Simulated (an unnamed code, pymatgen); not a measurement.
# Powder pattern of Mg3As

Space group Pm-3m (no. 221), a = 4.3138 Å.

| site | atom | x | y | z |
| --- | --- | --- | --- | --- |
| 1a | As | 0 | 0 | 0 |
| 3c | Mg | 0 | 1/2 | 1/2 |

A made-up structure: cell and coordinates come from a r2SCAN relaxation of a made-up starting structure.

Predict the lines for neutrons of λ = 2.41 Å, 10° to 120° (lines of intensity 1 or more), with no thermal factor.

```
 2θ (°)   d (Å)      I  hkl
 57.871  2.4906  100.0  111
 67.928  2.1569   59.4  200
104.387  1.5252   80.3  220
```

The strongest lines are 111 at 57.87°, 220 at 104.39° and 200 at 67.93°. These are simulated lines (pymatgen; kinematic powder neutron diffraction, constant wavelength, bound coherent scattering lengths of natural elements, Lorentz factor 1/(sin² θ cos θ), nuclear scattering alone).

Intensity goes as |F|² × multiplicity × Lorentz factor, with F = Σ b exp(−B s²) × Σ exp 2πi(hx + ky + lz) over the elements, s = sin θ/λ (b in fm):

| hkl | s (Å⁻¹) | As: b·T × phase sum | Mg: b·T × phase sum | abs F | m | L | I |
| --- | --- | --- | --- | --- | --- | --- | --- |
| 111 | 0.201 | 6.58 × (1.00) | 5.38 × (3.00) | 22.7 | 8 | 4.9 | 100.0 |
| 200 | 0.232 | 6.58 × (1.00) | 5.38 × (3.00) | 22.7 | 6 | 3.9 | 59.4 |
| 220 | 0.328 | 6.58 × (1.00) | 5.38 × (3.00) | 22.7 | 12 | 2.6 | 80.3 |

For 111, |F| is 100 % of what all atoms in phase would give; for 111 it is 100 %.

Measured cost of the runs behind these results (Mg3As), all on 4 threads of Intel Xeon Platinum 8488C (Sapphire Rapids), shared host:

| program | run | level | atoms | k-mesh | cutoff | wall time |
| --- | --- | --- | --- | --- | --- | --- |
| pymatgen | neutron powder pattern | – | – | – | – | 2 s |
| unnamed code | cell relaxation | r2SCAN | 4 | 6×6×6 | 500 eV | 5.9 s |

[Logs are printed without paths, hosts, clocks, repeated set-up lines and the standing remarks that a program may print on its own settings, such as how far it seeks lower states.]

[A formula made up here can match a known compound.]
